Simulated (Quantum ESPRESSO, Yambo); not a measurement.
A series of runs on SnSe2 (1T monolayer).

The cell holds 3 atoms: 1 Sn and 2 Se. Cell: a = 3.873 Å, b = 3.873 Å, c = 15.000 Å, α = 90.0°, β = 90.0°, γ = 120.0°. Vacuum lies along c.

```xyz
3
Lattice="3.8733 0.0000 0.0000 -1.9366 3.3544 0.0000 0.0000 0.0000 15.0000" Properties=species:S:1:pos:R:3
Sn    0.0000    0.0000    7.5000
Se    0.0000    2.2362    9.0955
Se    1.9366    1.1181    5.9045
```

The structure was relaxed with PBE. The runs that relaxed it are not among those shown.

Gaps on the mesh. One mesh (6×6×1), Godby-Needs plasmon pole, 126 bands in every cell; biaxial strain per length. Bindings count from the shifted direct gap of the exciton run. Program: Yambo 5.3.0.

```tsv
run	strain (%)	PBE gap (eV)	G0W0 gap (eV)
-2 %	-2	0.724	1.790
-1 %	-1	0.761	1.833
+0 %	0	0.793	1.867
+2 %	2	0.854	1.932
+4 %	4	0.907	1.981
```

Fit the last column against the strain by a parabola and predict the withheld run, +1 % (strain = 1). How good is the prediction?

A parabola y = a + b x + c x² by least squares on 5 rows; the slopes between neighbouring rows, +0.0428, +0.0346, +0.0323 and +0.0246 eV per %, show how far the series bends.

G0W0: 1.868 +0.0353 x −0.00179 x² eV, with an r.m.s. residual of 0.001 eV. It predicts 1.902 eV; the run gave 1.902 eV, a miss of +0.000 eV, 0 % of the range of the series. The prediction is good.

At zero strain the slopes are +33 (PBE) and +35 (G0W0) meV per %.

Limits: not at the basis limit; no spin-orbit coupling.

Measured cost of this study's runs, whether or not they are used above (PBE, SnSe2, 3 atoms, cutoff 104 Ry), on shared hosts:

| program | run | k-mesh | bands | screening cutoff | frequencies | hardware | runs | wall time |
| --- | --- | --- | --- | --- | --- | --- | --- | --- |
| Quantum ESPRESSO's pw.x | SCF | 9×9×1 | – | – | – | 4 MPI ranks of Arm Neoverse V1 | 6 | 57 to 68 s each |
| Quantum ESPRESSO's pw.x | states at fixed density | 6×6×1 | 126 | – | – | 4 MPI ranks of Arm Neoverse V1 | 6 | 54 to 71 s each |

Each time is that of one step. Some steps read the files of earlier runs, which need not all be listed here.

[Paths, hosts, dates, memory and timing lines, banners, echoed tables and standing remarks are left out of the program output.]

[Logs are printed without paths, hosts, clocks, repeated set-up lines and the standing remarks that a program may print on its own settings, such as how far it seeks lower states.]

[Runs of the session that timed out or met a known fault of the program may be left out.]

[Hosts, paths, dates, database ids (printed as entryN), source tags and the programs' standing remarks are cut or masked in the printed files.]

[This study's Quantum ESPRESSO runs used version 7.5.]
